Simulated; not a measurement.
# From PBE to G0W0: SnSe2 (1T monolayer)

Aim: the quasiparticle gap of SnSe2 (1T monolayer), starting from PBE.

Method: PBE, then G0W0 on it, plane waves, PAW.

## Step 1: Set-up

The cell holds 3 atoms: 1 Sn and 2 Se. Cell: a = 3.869 Å, b = 3.869 Å, c = 29.600 Å, α = 90.0°, β = 90.0°, γ = 120.0°. Vacuum lies along c.

The structure was relaxed with PBE. The runs that relaxed it are not among those shown. The Coulomb interaction is cut off across the vacuum.

## Step 2: Bands along the symmetry lines

The cheap functional maps the bands first; the places of the edges decide which points the dearer methods must see.

This step: DFT, PBE, plane waves, PAW; PAW set soft_1.

input.yaml

```yaml
crystal:
  lattice:
    - [3.8693422625, 0.0, 0.0]
    - [-1.9346711312, 3.3509486952, 0.0]
    - [0.0, 0.0, 29.6]
  atoms:
    - { symbol: Sn, position: [0.0, 0.0, 0.5] }
    - { symbol: Se, position: [0.3333333333, 0.6666666667, 0.553855976] }
    - { symbol: Se, position: [0.6666666667, 0.3333333333, 0.446144024] }
  periodic: [true, true, false]
kpoints:
  mp_grid: { grid: [6, 6, 1] }
  band_path:
    path:
      - [0, 0, 0]
      - [0.5, 0, 0]
      - [0.3333333333333, 0.3333333333333, 0]
      - [0, 0, 0]
    npoints: 10
hamiltonian:
  xc: pbe
  pseudopotentials: { kind: paw, paw: { folder: soft_1 } }
scf:
  occupations: { method: fermi_dirac, width: 0.02 }
  n_extra_bands: 5
output:
  eigenvalues: true
  write_density: true
  write_potential: true
  elf: true
  volumetric_format: npy
```

Command:

```console
$ dft run input.yaml --threads 4 --pin off --max-ram 17510MiB --backend cpu --events-out ev --progress --plain --runs-dir out
```

Numbers of over 12 decimals in the logs are rounded to 6 here.

The program printed:

```text
scf.n_extra_bands = 5 over 23 filled bands (N_el = 46.0): the run solves 28 bands
Engine: dft, aarch64-unknown-linux-gnu
Pseudopotentials: kind: paw
Pseudopotential: Sn, paw, valence charge 14, recommended cutoff 420 eV (normal), soft_1/Sn.paw
Pseudopotential: Se, paw, valence charge 16, recommended cutoff 420 eV (normal), soft_1/Se.paw
Functional definition: PBE
  parameter kappa = 0.804
  parameter beta = 0.066725
  exchange = pbe_x(kappa = kappa, mu = beta*pi^2/3)
  correlation = pbe_c(beta = beta)
Crystal: 3 atoms, lattice volume = 383.793 Å³
Basis set: ecut = 420 eV, 7587 PW (Γ)
Bands: 28, of which v1, the nominal top of the filled ones, is band 23 counted from 1 (22 counted from 0)
Symmetry: 12 space group operations
Space group: P-3m1 (ITA 164), of the structure as read, at distance tolerance 7.3e-5 Å
k-points: 7 of 36
Non-local potential: Sn, projectors of the file, l = 0: 2, l = 1: 2, l = 2: 2, l = 3: 1
Non-local potential: Se, projectors of the file, l = 0: 2, l = 1: 2, l = 2: 3, l = 3: 1
PAW form: soft (Blöchl's): semilocal exchange-correlation on the pseudo side does not see the compensation charge
PAW one-centre angular grid: Sn, 590 points (default); XC on 64 Gauss nodes
PAW one-centre angular grid: Se, 590 points (default); XC on 64 Gauss nodes
Initial density: superposition of atomic densities (neutral atoms: chi_scale 0, normalization atom)
Initial wavefunctions: pseudopotential atomic-orbital guess
Functional: x = pbe(κ = 0.804, μ = 0.219515), c = pbe(β = 0.066725)
iter 1 solved again at ethr=2.33e-3 eV; its pass at ethr=3.10e-3 eV (dr2=1.07e0 eV) is discarded
SCF iter   1: F=—  HF=-16963.759341 eV  |F-HF|=—  |Δ(HF+E_count)|=         —  Δρ=1.35e-2  dr2=1.07e0  ethr=2.33e-3  ⟨swp⟩=1.4  Hψ=1496  notcnv=0
preconditioner: auto → Resta (q_TF=auto, 1.916 Å⁻¹)  ε∞=1.4  [insulator: Δε(μ)=1.104 eV  Ē_g=15.492 eV  σ=0.020 eV  W_gap=1.00  n_scr=36 (ndim 8)  ℏωp=9.7 eV  f_vac=0.764  D(μ)=0.00/eV (n_scr^D=0)  ε∞_Penn≈1.4  vacuum switching on, ρ_ref=1.7e-2 e/Å³]
SCF iter   2: F=—  HF=-16963.494315 eV  |F-HF|=—  |Δ(HF+E_count)|=   2.65e-1  Δρ=5.86e-3  dr2=1.60e-1  ethr=2.32e-3  ⟨swp⟩=4.0  Hψ=377  notcnv=0
SCF iter   3: F=—  HF=-16963.474900 eV  |F-HF|=—  |Δ(HF+E_count)|=   1.94e-2  Δρ=3.12e-3  dr2=3.77e-2  ethr=3.48e-4  ⟨swp⟩=3.6  Hψ=413  notcnv=0  defer=6
SCF iter   4: F=—  HF=-16963.472008 eV  |F-HF|=—  |Δ(HF+E_count)|=   2.89e-3  Δρ=9.05e-4  dr2=2.53e-3  ethr=8.20e-5  ⟨swp⟩=3.0  Hψ=313  notcnv=0  defer=6
SCF iter   5: F=—  HF=-16963.472253 eV  |F-HF|=—  |Δ(HF+E_count)|=   2.45e-4  Δρ=1.44e-4  dr2=8.96e-5  ethr=5.50e-6  ⟨swp⟩=2.6  Hψ=311  notcnv=0  defer=6
SCF iter   6: F=—  HF=-16963.472254 eV  |F-HF|=—  |Δ(HF+E_count)|=   1.55e-6  Δρ=4.50e-5  dr2=6.68e-6  ethr=1.95e-7  ⟨swp⟩=3.3  Hψ=363  notcnv=0  defer=6
SCF iter   7: F=—  HF=-16963.472258 eV  |F-HF|=—  |Δ(HF+E_count)|=   3.86e-6  Δρ=1.30e-5  dr2=3.15e-7  ethr=1.45e-8  ⟨swp⟩=3.1  Hψ=323  notcnv=0  defer=6
SCF iter   8: F=-16963.472259 eV  HF=-16963.472259 eV  |F-HF|=3.70e-9  |Δ(HF+E_count)|=   3.60e-7  Δρ=1.39e-6  dr2=1.28e-8  ethr=2.17e-10  ⟨swp⟩=12.1  Hψ=740  notcnv=0
SCF 1 converged in 8 iterations: F = -16963.472259 eV  dr2 = 1.28e-8
  greatest PAW one-centre occupation: 1.000 electrons in one spin orbital (limit 2), on the Se atom at site 2 (counted from 0), in its partial waves of l = 2
NSCF: frozen V_eff on 31 k-points
WARN: The output density's exchange-correlation potential varies sharply where the density is thin. Do not read a vacuum level from v_tot or v_xc, or from such a field of the output density. On a cell that repeats whose density bears no net charge and no dipole along the vacuum's axis use v_es (v_loc + v_h of the components); under efield.dipole_correction with no amplitude use v_es + v_field, which holds any externa [...]
SCF converged after 8 iterations
Free energy (F): -16963.472259 eV
Harris-Foulkes:  -16963.472259 eV  (|F-HF|=3.70e-9)
Internal energy: -16963.472259 eV  (E = F + TS)
E sigma→0 (E₀):  -16963.472259 eV
Fermi energy:    -5.647700 eV
--- Per-component energies (eV) ---
  E_band       = -1499.407380
  E_kinetic    = 388.375711
  E_local      = -91698.686956  (includes V_loc(G=0)·N_el)
  E_nonlocal   = -563.659934
  E_hartree    = 45668.502128
  E_xc         = -294.643927
  E_vxc        = -259.219188  (∫ρ·V_xc dr)
  E_paw        = -8631.812991  (= ΣΔE_a)
  E_vpaw       = -703.239772  (= ΣTr[D̂ρ^β])
  E_aug_tail   = -0.000464  (compensation charges beyond the density's cutoff)
  E_ewald      = 38168.454174
  E_smearing   = -0.000000  (= −TS)
  E_closure    = -0.000000  (closes the sum)
  Σ components = -16963.472259   (vs F -16963.472259, Δ=0.00e0)
--- Band table (eV; the first three rows and the last of 7) ---
  k-point 0: bands = [... 19 lower, -6.5087, -6.5087, -6.1288, -6.1288, -4.5443, -2.9964, -1.4759, -1.4759, ... 1 higher]
  k-point 1: bands = [... 19 lower, -7.2331, -7.1499, -6.9102, -6.0536, -3.8870, -2.2294, -1.1711 (-1.1711°), -0.9487, ... 1 higher]
  k-point 2: bands = [... 19 lower, -8.1856, -7.9027, -6.7108, -6.2434, -4.7568, -1.8890, -0.6100, -0.3855, ... 1 higher]
  k-point 6: bands = [... 19 lower, -9.5527, -9.1768, -6.8237, -6.8237, -4.2366, -0.7720, -0.7720, 0.4898, ... 1 higher]
  ° read free of the cell's end (the report's vacuum.weakly_bound_levels)
```

Elapsed: 3.4 s, on 4 threads of Arm Neoverse V1, shared host; peak memory 0.67 GiB; 13 s of CPU time.

This step gave:

```
filled bands                    : 23
gap                             : 0.7903 eV
valence top at                  : k = (0.150, 0.000, 0.000)
conduction bottom at            : M
least direct gap                : 1.102 eV
cell height                     : 29.60 Å
thickness between outer atoms   : 3.188 Å
ionisation potential (top face) : 6.046 eV
electron affinity (top face)    : 5.256 eV
```

The gap is indirect, with the least direct gap 0.31 eV higher.

The electronic bands at the labelled points (eV, zero at the top of the highest nominally filled band):

```csv
point,band 20,band 21,band 22,band 23,band 24,band 25,band 26,band 27
Γ,-0.46,-0.46,-0.08,-0.08,1.50,3.05,4.57,4.57
halfway,-1.80,-1.52,-0.76,-0.09,1.80,4.05,5.46,5.46
M,-2.20,-2.15,-0.65,-0.31,0.79,4.09,5.44,5.72
halfway,-2.96,-2.44,-0.81,-0.62,1.53,5.09,5.26,5.73
K,-3.51,-3.13,-0.78,-0.78,1.81,5.27,5.27,6.54
halfway,-2.68,-1.39,-0.87,-0.43,2.12,4.66,5.04,5.56
Γ,-0.46,-0.46,-0.08,-0.08,1.50,3.05,4.57,4.57
```

Electrostatic potential energy in the ca plane at fractional y = 0.000, with atoms of Sn within 0.2 Å of it. With pseudopotentials it is smooth inside the atoms' cores, unlike the true potential.

Values in eV, 6 rows by 16 columns, each cell a mean:
```
  0   0   0   0   0   0  -1  -7 -19 -19  -4  -1   0   0   0   0
  0   0   0   0   0   0  -2  -5 -14 -12  -4  -1   0   0   0   0
  0   0   0   0   0   0  -3  -6  -4  -4  -7  -2   0   0   0   0
  0   0   0   0   0   0  -3  -6  -5  -5  -6  -2   0   0   0   0
  0   0   0   0   0   0  -1  -5 -19 -16  -4  -1   0   0   0   0
  0   0   0   0   0   0  -1  -8 -15 -18  -5  -1   0   0   0   0
```
Columns run along c (16.0 Å, from fractional 0.20 to 0.74 of the cell; values clipped at the 3rd and 97th percentile), rows up along a (3.9 Å). Atoms in or near the plane, at fractional coordinates: Sn at (0.50, 0.00).

ELF in the ca plane at fractional y = 0.000, with atoms of Sn within 0.2 Å of it. It is the smooth field of the valence electrons, not physical close to the nuclei.

Ten even steps from '0' (0.00) to '9' (0.73), each cell a mean:
```
00000000000000000001232000232100000000000000
00000000000000000112343222343211000000000000
00000000000000012456664333466654210000000000
00000000000000135799986323689997521000000000
00000000000000147999986213689999741000000000
00000000000000136899986323689998631000000000
00000000000000024678875333578876420000000000
00000000000000001234553333455432100000000000
00000000000000000001333101332100000000000000
00000000000000000001232000232100000000000000
```
Columns run along c (16.0 Å, from fractional 0.20 to 0.74 of the cell), rows up along a (3.9 Å). Atoms in or near the plane, at fractional coordinates: Sn at (0.50, 0.00).

## Step 3: G0W0 on the 6×6×1 mesh

G0W0 replaces the xc potential by the self-energy, built once from these orbitals. Only a window of levels is corrected, while the sums run over the empty bands that the input names. This step takes PAW set soft_1 files.

This step: G0W0 on PBE, plane waves, PAW; PAW set soft_1.

input.yaml, the sections that differ from step 2:

```yaml
kpoints:
  mp_grid: { grid: [6, 6, 1] }
scf:
  occupations: { method: fixed }
  convergence: { dr2_threshold: 1.0e-10 }
gw:
  n_empty_bands: 744
  ecut_chi: 90.0
  qp_bands: [v2, c2]
  qp_kpoints: band_edges
  screening: { model: contour_deformation }
# crystal, hamiltonian: as in step 2
# output: removed
```

The program printed:

```text
[...]
Crystal: 3 atoms, lattice volume = 383.793 Å³
Basis set: ecut = 420 eV, 7587 PW (Γ)
Bands: 28, of which v1, the nominal top of the filled ones, is band 23 counted from 1 (22 counted from 0)
Symmetry: 12 space group operations
[...]
k-points: 7 of 36
[...]
SCF iter  10: F=-16963.472259 eV  HF=-16963.472259 eV  |F-HF|=6.55e-11  |Δ(HF+E_count)|=  1.46e-10  Δρ=1.29e-7  dr2=6.53e-11  ethr=1.00e-12  ⟨swp⟩=21.4  Hψ=1268  notcnv=0
SCF 1 converged in 10 iterations: F = -16963.472259 eV  dr2 = 6.53e-11
[...]
NSCF: frozen V_eff on 7 k-points
G₀W₀ screening: q 1/7
[... further progress lines ...]
SCF converged after 10 iterations
Free energy (F): -16963.472259 eV
[...]
Internal energy: -16963.472259 eV  (E = F + TS)
E sigma→0 (E₀):  -16963.472259 eV
Fermi energy:    -6.053717 eV
[...]
--- Band table (eV; the first three rows and the last of 7) ---
  k-point 0: bands = [... 19 lower, -6.5088, -6.5088, -6.1289, -6.1289, -4.5444, -2.9965, -1.4761, -1.4761, ... 1 higher]
  k-point 1: bands = [... 19 lower, -7.2332, -7.1501, -6.9103, -6.0537, -3.8872, -2.2295, -1.1712 (-1.1712°), -0.9489, ... 1 higher]
  k-point 2: bands = [... 19 lower, -8.1858, -7.9029, -6.7110, -6.2435, -4.7569, -1.8891, -0.6101, -0.3856, ... 1 higher]
  k-point 6: bands = [... 19 lower, -9.5528, -9.1769, -6.8238, -6.8238, -4.2367, -0.7721, -0.7721, 0.4897, ... 1 higher]
  ° read free of the cell's end (the report's vacuum.weakly_bound_levels)
--- G₀W₀: contour deformation, 7 samples at zero and on the imaginary axis and 3 off it, 36 q-points, 744 empty bands' worth ---
  eigenvalues of the whole cell's RPA ε∞ on this k-mesh (on a slab, of 1 + 4πα/V) = 1.1711, 3.2773, 3.2773; static W/v taken at q = 0 is 0.511041
  bands read: the sum over 767 bands ends inside a degenerate multiplet in 1 slot, whose members it reads at an even weight; the widest, k=6: bands 767 to 768 (counted from 1) at 1/2 each
  gw.qp_kpoints: band_edges: 7 of 7 stored k-points solved, in 1 pass; an edge of the gap read off the rows below is read off those points alone
    ik  band        ε_KS         Σx   Σc(E_QP)       V_xc       Z   E_QP_lin       E_QP  E_QP is
     0    22     -6.1289   -17.3897     1.4434   -15.4002  0.7063    -6.6884    -6.6750  root
     0    23     -6.1289   -17.3897     1.4434   -15.4002  0.7063    -6.6884    -6.6750  root
     0    24     -4.5444   -11.2039    -2.7528   -14.3798  0.7474    -4.1177    -4.1213  root
     0    25     -2.9965    -8.1185    -3.6610   -12.1862  0.7603    -2.5848    -2.5898  root
     1    22     -6.9103   -16.4361     2.0473   -13.7327  0.6883    -7.5936    -7.5664  root
     1    23     -6.0537   -17.3825     1.4494   -15.3743  0.7083    -6.6256    -6.6125  root
     1    24     -3.8872   -11.8700    -3.0678   -15.4052  0.7247    -3.4109    -3.4199  root
     1    25     -2.2295    -7.8081    -3.6912   -11.9048  0.7610    -1.8208    -1.8240  root
     2    22     -6.7110   -16.8611     1.9811   -14.2304  0.6934    -7.3859    -7.3607  root
     2    23     -6.2435   -17.2871     1.5567   -15.1562  0.7036    -6.8334    -6.8178  root
     2    24     -4.7569   -10.7176    -2.9213   -14.0500  0.7354    -4.3406    -4.3458  root
     2    25     -1.8891    -7.8929    -3.7504   -12.0601  0.7541    -1.4696    -1.4724  root
     3    22     -6.6999   -16.8466     1.9269   -14.2815  0.6902    -7.3589    -7.3380  root
     3    23     -6.3583   -17.2570     1.6182   -15.0602  0.7000    -6.9544    -6.9369  root
     3    24     -5.2560   -10.6812    -2.7000   -13.7594  0.7375    -4.8743    -4.8779  root
     3    25     -1.9578    -7.7277    -3.7620   -11.8901  0.7619    -1.5511    -1.5574  root
     4    22     -6.9135   -16.4257     1.7467   -14.1012  0.6843    -7.5105    -7.4912  root
     4    23     -6.4810   -16.9208     1.8167   -14.4687  0.7007    -7.1371    -7.1164  root
     4    24     -3.9254   -11.8540    -3.1462   -15.4753  0.7168    -3.4405    -3.4504  root
     4    25     -1.3897    -7.9063    -3.9957   -12.3496  0.7484    -0.9335    -0.9422  root
     5    22     -6.9965   -16.5036     1.8962   -14.0041  0.6881    -7.6226    -7.5998  root
     5    23     -6.5301   -17.0152     1.8436   -14.5435  0.6971    -7.1798    -7.1581  root
     5    24     -4.4027   -11.3769    -2.9493   -14.7675  0.7249    -3.9546    -3.9614  root
     5    25     -1.1047    -7.7373    -3.9261   -12.1006  0.7421    -0.6585    -0.6675  root
     6    22     -6.8238   -16.7904     1.9503   -14.2172  0.6869    -7.4692    -7.4467  root
     6    23     -6.8238   -16.7904     1.9503   -14.2172  0.6869    -7.4692    -7.4467  root
     6    24     -4.2367   -11.1257    -3.0931   -14.6799  0.7220    -3.7676    -3.7757  root
     6    25     -0.7721    -7.8993    -4.0266   -12.3728  0.7314    -0.3146    -0.3253  root
```

It took 9.3 min on 4 threads; peak memory 5.9 GiB.

Numbers from this step:

| Item | Value |
| --- | --- |
| bands summed | 767 |
| plane waves in the screening matrix | 687 |
| q-points in the mesh | 36 |
| G0W0 gap on the mesh | 1.735 eV |
| k of the valence top | 0, 0.1667, 0 |
| k of the conduction bottom | 0, -0.5, 0 |
| starting gap on the mesh | 0.7977 eV |
| Z at the valence top | 0.7083 |
| Z at the conduction bottom | 0.7375 |
| least direct G0W0 gap on the computed points | 2.059 eV |

The gap on the mesh goes from 0.80 eV to 1.73 eV, a correction of +0.94 eV. Between the two edge states, bare exchange in place of the xc potential would open the gap by 5.09 eV, and correlation takes back 4.15 eV.

(Part 1 of 2 ends here.)

[Paths, hosts, dates, memory and timing lines, banners, echoed tables and standing remarks are left out of the program output.]

[Logs are printed without paths, hosts, clocks, repeated set-up lines and the standing remarks that a program may print on its own settings, such as how far it seeks lower states.]

[Runs of the session that timed out or met a known fault of the program may be left out.]

[Cells called generated may have been cut or substituted from an entry of the Crystallography Open Database or the Materials Project.]

[Hosts, paths, dates, database ids (printed as entryN), source tags and the programs' standing remarks are cut or masked in the printed files.]
